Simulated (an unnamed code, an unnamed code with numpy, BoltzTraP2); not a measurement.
# Carriers in NaCuBr2 (invented, CuAu-ordered zincblende type), part 2 of 2

Aim: where do the bands of NaCuBr2 (invented, CuAu-ordered zincblende type) have their extrema, how heavy are electrons and holes, and what Seebeck coefficient follows?

unnamed code; DFT PBE, scalar-relativistic, plane waves, PAW.

So far, gap on the ground-state mesh (eV): step 2 (a first look on a coarse mesh) 1.20; step 3 (relaxing cell and atoms) 1.27; step 4 (relaxing cell and atoms, k-mesh 6×6×6, smearing width 0.02 eV) 1.27; step 7 (k-mesh 6×6×6, smearing width 0.01 eV, other band count) 1.27.

## 8. Boltzmann transport at constant relaxation time

Boltzmann transport with one relaxation time: doping only moves the chemical potential, and τ drops out of the Seebeck and Hall coefficients.

This step: DFT PBE, scalar-relativistic, plane waves, PAW (unnamed code with numpy post-processing).

Numbers from this step:

- hole density-of-states mass at 300 K: 10.9 m_e, all valleys
- electron density-of-states mass at 300 K: 0.3 m_e, all valleys; rough where light
- gap used: 1.272 eV

Rigid bands, constant relaxation time; rows that the mesh does not resolve are left out; y agrees with x. Transport, by row, the first 40 of 47 rows:

```csv
T (K),"doping (cm^-3, + holes)",mu - E_VBM (eV),S x (uV/K),S z (uV/K),sigma/tau x (1/(Ω m s)),sigma/tau z (1/(Ω m s)),kappa_e/tau x (W/(m K s)),kappa_e/tau z (W/(m K s)),S² sigma/tau x (W/(m K² s)),S² sigma/tau z (W/(m K² s)),"R_H, B along z (cm³/C)",Lorenz number (1e-8 V²/K²),conductivity mass (m_e),minority/majority carriers,mean S with tau ~ 1/DOS (uV/K)
300,-1.00e21,2.16,-11.8,-11.5,5.40e19,5.08e19,3.94e14,3.70e14,7.56e9,6.75e9,-0.00598,2.43,0.532,4.60e-37,-1.1
300,-3.00e20,1.733,-23.1,-23.1,2.08e19,1.98e19,1.51e14,1.44e14,1.11e10,1.05e10,-0.0206,2.42,0.413,2.30e-29,-9.4
300,-1.00e20,1.511,-44.4,-44.4,8.01e18,7.55e18,5.66e13,5.33e13,1.58e10,1.49e10,-0.0623,2.35,0.359,3.80e-25,-23.5
300,-3.00e19,1.38,-90,-90.1,2.63e18,2.47e18,1.72e13,1.62e13,2.13e10,2.01e10,-0.208,2.18,0.328,2.00e-22,-58.1
300,-1.00e19,1.315,-156.6,-156.4,9.08e17,8.54e17,5.47e12,5.16e12,2.23e10,2.09e10,-0.625,2.01,0.317,7.20e-21,-114.9
300,-3.00e18,1.27,-247.7,-247.2,2.77e17,2.61e17,1.58e12,1.49e12,1.70e10,1.59e10,-2.08,1.91,0.311,1.40e-19,-202.5
300,-1.00e18,1.238,-338.3,-337.9,9.28e16,8.75e16,5.21e11,4.90e11,1.06e10,9.99e9,-6.25,1.87,0.31,1.50e-18,-291.8
300,-1.00e17,1.176,-534.9,-534.5,9.31e15,8.77e15,5.17e10,4.86e10,2.66e9,2.51e9,-62.5,1.85,0.309,1.60e-16,-487.7
300,1.00e17,0.2355,984.6,960.1,9.43e14,9.97e13,4.57e9,5.76e8,9.14e8,91900000,39.7,1.63,4.26,1.60e-16,947.7
300,1.00e18,0.1759,786.2,761.7,9.43e15,9.97e14,4.57e10,5.76e9,5.83e9,5.79e8,3.97,1.63,4.26,1.60e-18,749.3
300,3.00e18,0.1475,691.5,667.1,2.83e16,2.99e15,1.37e11,1.73e10,1.35e10,1.33e9,1.32,1.63,4.26,1.80e-19,654.6
300,1.00e19,0.1163,587.8,563.5,9.43e16,9.96e15,4.57e11,5.77e10,3.26e10,3.16e9,0.397,1.63,4.26,1.60e-20,551
300,3.00e19,0.0877,493.2,469.2,2.83e17,2.98e16,1.37e12,1.73e11,6.88e10,6.55e9,0.132,1.64,4.26,1.70e-21,456.5
300,1.00e20,0.0558,389.8,366.8,9.42e17,9.81e16,4.60e12,5.79e11,1.43e11,1.32e10,0.0393,1.64,4.27,1.50e-22,353.3
300,3.00e20,0.0252,296.1,276.2,2.82e18,2.85e17,1.40e13,1.75e12,2.47e11,2.18e10,0.0128,1.67,4.28,1.60e-23,260.3
300,1.00e21,-0.0135,196,187.9,9.30e18,8.69e17,4.85e13,5.92e12,3.57e11,3.07e10,0.0036,1.76,4.34,1.00e-24,161.7
600,-1.00e21,2.156,-23.9,-22.7,5.38e19,5.04e19,7.79e14,7.27e14,3.08e10,2.59e10,-0.00599,2.41,0.535,1.90e-18,-3.1
600,-3.00e20,1.727,-46.2,-46.4,2.06e19,1.96e19,2.90e14,2.75e14,4.39e10,4.22e10,-0.0207,2.34,0.417,2.50e-14,-19.6
600,-1.00e20,1.5,-85.5,-86,7.86e18,7.41e18,1.03e14,9.77e13,5.75e10,5.49e10,-0.0624,2.19,0.366,6.10e-12,-49.9
600,-3.00e19,1.359,-156,-156.3,2.54e18,2.39e18,3.04e13,2.87e13,6.17e10,5.83e10,-0.209,2,0.34,3.10e-10,-111.5
600,-1.00e19,1.276,-238.1,-238.3,8.68e17,8.17e17,9.89e12,9.34e12,4.93e10,4.64e10,-0.626,1.9,0.331,4.70e-9,-188.8
600,-3.00e18,1.204,-337,-337.1,2.63e17,2.48e17,2.93e12,2.77e12,2.99e10,2.81e10,-2.09,1.86,0.328,6.30e-8,-285.8
600,-1.00e18,1.144,-430.2,-430.3,8.80e16,8.28e16,9.73e11,9.19e11,1.63e10,1.53e10,-6.26,1.84,0.327,6.00e-7,-378.4
600,-1.00e17,1.024,-628,-628,8.81e15,8.29e15,9.73e10,9.18e10,3.48e9,3.27e9,-62.6,1.84,0.326,6.10e-5,-575.9
600,1.00e17,0.522,1057,1037,8.41e14,8.26e13,9.03e9,2.49e9,9.39e8,88800000,28.6,1.94,4.79,6.10e-5,691.4
600,1.00e18,0.403,859.8,853.7,8.41e15,8.21e14,6.99e10,5.89e9,6.21e9,5.98e8,2.91,1.38,4.79,6.10e-7,825.1
600,3.00e18,0.3462,765.1,759.2,2.52e16,2.46e15,2.09e11,1.72e10,1.48e10,1.42e9,0.969,1.37,4.79,6.80e-8,733.8
600,1.00e19,0.2839,661.4,655.5,8.40e16,8.20e15,6.97e11,5.70e10,3.68e10,3.53e9,0.291,1.37,4.8,6.10e-9,630.4
600,3.00e19,0.2269,566.7,560.9,2.52e17,2.46e16,2.09e12,1.71e11,8.10e10,7.74e9,0.0967,1.37,4.8,6.80e-10,535.9
600,1.00e20,0.1641,463.1,457.4,8.39e17,8.18e16,6.97e12,5.66e11,1.80e11,1.71e10,0.0289,1.37,4.8,6.00e-11,432.4
600,3.00e20,0.1057,368.9,363.6,2.51e18,2.44e17,2.09e13,1.68e12,3.41e11,3.22e10,0.00948,1.38,4.82,6.50e-12,338.6
600,1.00e21,0.0379,266.5,262.3,8.25e18,7.98e17,6.99e13,5.31e12,5.86e11,5.49e10,0.0027,1.4,4.89,5.30e-13,237.9
900,-3.00e20,1.716,-68.5,-68.6,2.03e19,1.93e19,4.12e14,3.89e14,9.52e10,9.08e10,-0.0207,2.25,0.423,3.50e-9,-31.4
900,-1.00e20,1.482,-121.3,-121.9,7.64e18,7.22e18,1.43e14,1.35e14,1.12e11,1.07e11,-0.0626,2.07,0.376,2.10e-7,-76.2
900,-3.00e19,1.323,-203.3,-203.9,2.44e18,2.30e18,4.22e13,3.99e13,1.01e11,9.55e10,-0.209,1.93,0.354,5.50e-6,-152.4
900,-1.00e19,1.217,-290.6,-291.1,8.29e17,7.81e17,1.39e13,1.32e13,7.00e10,6.62e10,-0.628,1.87,0.347,6.50e-5,-237.1
900,-3.00e18,1.116,-391.4,-391.9,2.51e17,2.36e17,4.21e12,3.94e12,3.84e10,3.63e10,-2.09,1.86,0.344,8.00e-4,-337
900,-1.00e18,1.029,-483.7,-485.1,8.44e16,7.94e16,1.55e12,1.33e12,1.97e10,1.87e10,-6.22,1.99,0.343,0.0073,-430
900,-1.00e17,0.8806,-596.7,-643.9,1.29e16,1.19e16,1.27e12,2.94e11,4.61e9,4.92e9,-39.5,8.33,-,0.33,-593.4
900,1.00e17,0.7953,-363.1,-698.1,5.31e15,4.05e15,2.66e12,3.54e11,7.00e8,1.97e9,-77.5,43,-,0.33,-686.2
```

Mean of the diagonal. Seebeck coefficient against p-type doping:

```csv
p-type doping (cm^-3),300 K (μV/K),600 K (μV/K),900 K (μV/K)
1.0e17,976,1050,-475
1.0e18,778,858,522
3.0e18,683,763,729
1.0e19,580,659,682
3.0e19,485,565,593
1.0e20,382,461,490
3.0e20,290,367,395
1.0e21,193,265,291
```

The density of states has structure finer than the step of the table below, so its rows give means over 0.1 eV, whole bins alone (the curve runs from -1.5 to 2.76 eV). Peaks (eV: height): -0.90: 35.0, -0.80: 15.0, -0.70: 18.4, -0.58: 12.8, -0.20: 11.7.

Density of states against energy, zero at the valence-band maximum; means over each step:

```csv
energy (eV),density of states (states/eV/cell)
-1.1,0
-1.0,0.113
-0.9,18.1
-0.8,12.6
-0.7,12.5
-0.6,9.24
-0.5,10.4
-0.4,7.16
-0.3,8.42
-0.2,10.9
-0.1,8.47
0.0,2.17
0.1,0
0.2,0
0.3,0
0.4,0
0.5,0
0.6,0
0.7,0
0.8,0
0.9,0
1.0,0
1.1,0
1.2,0
1.3,0.0191
1.4,0.0517
1.5,0.0749
1.6,0.0984
1.7,0.124
1.8,0.148
1.9,0.176
2.0,0.202
2.1,0.234
2.2,0.273
2.3,0.307
2.4,0.351
2.5,0.405
2.6,0.465
2.7,0.557
```

The hot, lightly doped rows show conduction by both carriers. Its onset is set by the gap, which a semilocal level does not get right.

Settings: bands on 14×14×10 points, 1392 star functions (5 a point), sums on 81×81×55; no shift of the gap.

The thermal density-of-states mass of electrons, 0.3 mₑ, agrees with 0.29 mₑ from the curvature and the valley count.

## 9. The same bands in BoltzTraP2

A public code on the same bands checks the own sums.

This step: DFT PBE, scalar-relativistic, plane waves, PAW; rigid bands, constant relaxation time (BoltzTraP2 26.3.1).

On the command line:

```sh
> btp2 -vv -n 2 interpolate -m 5 -e -0.1 -E 0.1 boltztrap.boltztrap
> btp2 -vv -n 2 integrate interpolation.bt2 200:900:200
```

Wall time 3.8 s (2 threads of Arm Neoverse V2, shared host); peak memory 0.6 GiB; 4 s of CPU time.

Resolved: 1.6 or more steps of the interpolation mesh to the thermal or Fermi wavevector, and some 400 points in the thermal shell; interpolated between the rows of .condtens and .halltens to the stated doping; y agrees with x. Transport, by row, the first 40 of 48 rows:

```csv
T (K),"doping (cm^-3, + holes)",mu - E_VBM (eV),S x (uV/K),S z (uV/K),sigma/tau x (1/(Ω m s)),sigma/tau z (1/(Ω m s)),kappa_e/tau x (W/(m K s)),kappa_e/tau z (W/(m K s)),"R_H xyz, B along z (cm³/C)",resolved by the mesh
200,-1.00e21,2.161,-8.1,-2.1,5.51e19,5.10e19,2.55e14,2.40e14,-0.00593,no
200,-3.00e20,1.733,-7.4,-7.7,2.23e19,2.08e19,9.91e13,1.00e14,-0.0193,no
200,-1.00e20,1.513,-36.4,-32.3,7.70e18,7.50e18,3.72e13,3.53e13,-0.0644,no
200,-3.00e19,1.384,-50.2,-45.6,2.75e18,2.39e18,1.19e13,1.17e13,-0.2,no
200,-1.00e19,1.323,-113.8,-116.6,8.79e17,8.55e17,4.24e12,3.72e12,-0.655,no
200,-1.00e18,1.262,-296.6,-274.4,9.27e16,9.61e16,2.94e11,3.71e11,-6.36,no
200,1.00e18,0.1076,739.4,700,9.76e15,1.19e15,3.24e10,3.60e9,4.3,yes
200,1.00e19,0.0678,541.2,501.8,9.76e16,1.19e16,3.26e11,3.63e10,0.43,yes
200,3.00e19,0.0486,446.8,407.6,2.93e17,3.54e16,9.81e11,1.09e11,0.143,yes
200,1.00e20,0.0269,343.9,305.2,9.76e17,1.15e17,3.29e12,3.65e11,0.0429,yes
200,3.00e20,0.0054,251.5,214.5,2.92e18,3.28e17,1.00e13,1.11e12,0.0141,yes
200,1.00e21,-0.0245,154.6,127.1,9.67e18,9.21e17,3.51e13,3.92e12,0.00385,yes
400,-1.00e21,2.159,-16.4,-15.3,5.39e19,5.03e19,5.25e14,4.96e14,-0.006,yes
400,-3.00e20,1.731,-28.3,-28.1,2.11e19,2.02e19,1.94e14,1.84e14,-0.0203,no
400,-1.00e20,1.509,-58.8,-59.7,7.81e18,7.48e18,7.50e13,7.02e13,-0.0636,no
400,-3.00e19,1.375,-114.6,-115,2.63e18,2.40e18,2.16e13,2.10e13,-0.206,no
400,-1.00e19,1.305,-190.4,-186.6,8.95e17,8.41e17,6.97e12,6.67e12,-0.625,no
400,-1.00e18,1.21,-378.5,-371.5,9.06e16,8.72e16,6.63e11,6.57e11,-6.28,no
400,1.00e18,0.2487,816.9,809.1,9.12e15,9.10e14,5.73e10,6.62e9,3.54,yes
400,1.00e19,0.1692,618.6,610.8,9.12e16,9.09e15,5.76e11,6.63e10,0.354,yes
400,3.00e19,0.1312,524,516.5,2.73e17,2.72e16,1.73e12,1.99e11,0.118,yes
400,1.00e20,0.089,420.6,413.7,9.10e17,9.03e16,5.78e12,6.61e11,0.0351,yes
400,3.00e20,0.0492,326.7,322,2.72e18,2.67e17,1.74e13,1.97e12,0.0115,yes
400,1.00e21,0.001,226.1,228.1,8.92e18,8.51e17,5.92e13,6.38e12,0.00329,yes
600,-1.00e21,2.156,-24,-23,5.38e19,5.04e19,7.79e14,7.30e14,-0.00599,yes
600,-3.00e20,1.726,-45.1,-44.9,2.07e19,1.98e19,2.89e14,2.73e14,-0.0206,yes
600,-1.00e20,1.501,-86,-87,7.81e18,7.43e18,1.05e14,9.78e13,-0.0628,no
600,-3.00e19,1.359,-155.5,-157.2,2.55e18,2.37e18,3.03e13,2.89e13,-0.208,no
600,-1.00e19,1.276,-238.5,-237.6,8.70e17,8.14e17,9.81e12,9.49e12,-0.624,yes
600,-1.00e18,1.145,-431.1,-428.5,8.80e16,8.30e16,9.61e11,9.39e11,-6.26,yes
600,1.00e18,0.403,859.5,853.9,8.40e15,8.21e14,6.98e10,5.74e9,2.9,yes
600,1.00e19,0.2839,661.1,655.6,8.40e16,8.20e15,6.99e11,5.68e10,0.289,yes
600,3.00e19,0.2269,566.5,561,2.52e17,2.46e16,2.10e12,1.70e11,0.0963,yes
600,1.00e20,0.1641,462.9,457.5,8.39e17,8.18e16,7.00e12,5.65e11,0.0288,yes
600,3.00e20,0.1057,368.6,363.6,2.51e18,2.44e17,2.10e13,1.67e12,0.00945,yes
600,1.00e21,0.0379,266.4,262.2,8.24e18,7.99e17,7.01e13,5.30e12,0.00269,yes
800,-1.00e21,2.151,-31.9,-30.4,5.35e19,5.01e19,1.02e15,9.49e14,-0.00599,yes
800,-3.00e20,1.72,-60.7,-60.4,2.04e19,1.95e19,3.73e14,3.53e14,-0.0206,yes
800,-1.00e20,1.49,-110.4,-111.4,7.70e18,7.31e18,1.31e14,1.23e14,-0.0627,no
800,-3.00e19,1.337,-188.7,-190.4,2.48e18,2.32e18,3.85e13,3.64e13,-0.208,yes
```

Where its mesh resolves the carriers it lies within 2 µV/K of the own sums, in the mean over directions.

## 10. Transport again, with the gap or the interpolation changed

Another number of star functions tests whether the interpolation has settled.

This step: DFT PBE, scalar-relativistic, plane waves, PAW (unnamed code with numpy post-processing).

Numbers from this step:

```yaml
electron_density_of_states_mass_at_300_k: 0.302 m_e, all valleys; rough where light
```

Mean of the diagonal. The Seebeck coefficient by n-type doping:

```csv
n-type doping (cm^-3),300 K (μV/K),600 K (μV/K),900 K (μV/K)
1.0e17,-535,-628,-612
1.0e18,-338,-430,-484
3.0e18,-248,-337,-392
1.0e19,-,-238,-291
3.0e19,-,-156,-203
1.0e20,-44.6,-85.7,-122
3.0e20,-22.5,-46.1,-68.5
1.0e21,-12.7,-23.5,-
```

Mean of the diagonal. Table of Seebeck coefficient by p-type doping:

```csv
p-type doping (cm^-3),300 K (μV/K),600 K (μV/K),900 K (μV/K)
1.0e17,976,1050,-474
1.0e18,778,858,522
3.0e18,683,763,729
1.0e19,579,659,682
3.0e19,485,565,593
1.0e20,382,461,489
3.0e20,289,367,395
1.0e21,193,265,291
```

The hot, lightly doped rows show conduction by both carriers. Its onset is set by the gap, which a semilocal level does not get right.

Settings: bands on 14×14×10 points, 592 star functions (2 a point), sums on 60×60×42; no shift of the gap.

For p-type 1e18 cm⁻³ at 900 K the Seebeck coefficient goes from 522 to 522 µV/K.

## 11. Outcome

```yaml
gap: 1.272 eV, direct
valence_band_maximum: Γ
conduction_band_minimum: Γ
electron_masses_m: 0.286, 0.286, 0.306
hole_masses_along_100_from_the_top_branch_down_m: 6.52, 0.172
hole_masses_along_001_from_the_top_branch_down_m: 14, 14, 1.01
seebeck_coefficient_at_300_k_n_type_1e19_cm_minus3_x_y_z: -157, -157, -156 µV/K
seebeck_coefficient_at_300_k_p_type_1e19_cm_minus3_x_y_z: 588, 588, 564 µV/K
```

In words: NaCuBr2 (invented, CuAu-ordered zincblende type) has a direct gap of 1.27 eV at this level, from Γ to Γ, with conductivity masses of 0.29 mₑ (from the curvature) for electrons and 4.3 mₑ (thermal average) for holes. The conduction valley is nearly isotropic. The valence top is 2-fold degenerate, so holes have several branches whose masses depend on direction. At 1e20 cm⁻³ and 300 K the power factor over τ is larger for holes, by a factor of 6.4; equal relaxation times are assumed, which favours heavy bands. At low doping and high temperature, carriers excited across this gap cut the Seebeck coefficient and raise the Lorenz number. BoltzTraP2 and the finer own interpolation differ by 0 µV/K in the median over 10 shared points, 1 at most. Between 1e17 and 1e18 cm⁻³ the Seebeck coefficient of holes falls by 198 µV/K, the (k/e) ln 10 = 198 µV/K a decade of a non-degenerate gas. Holes this heavy tend to trap themselves as small polarons, for which band transport fails. Semilocal functionals usually give gaps that are too small, and light masses that are too light along with them. Spin–orbit coupling is left out, which can shift and split bands of the heavier elements. The structure was built on a prototype and is not known to exist; its stability against other structures was not tested.

[Launcher and loader lines and one remark on files are left out of these logs.]

[Logs are printed without paths, hosts, clocks, repeated set-up lines and the standing remarks that a program may print on its own settings, such as how far it seeks lower states.]

[Hosts, paths, dates, database ids (printed as entryN), source tags and the programs' standing remarks are cut or masked in the printed files.]
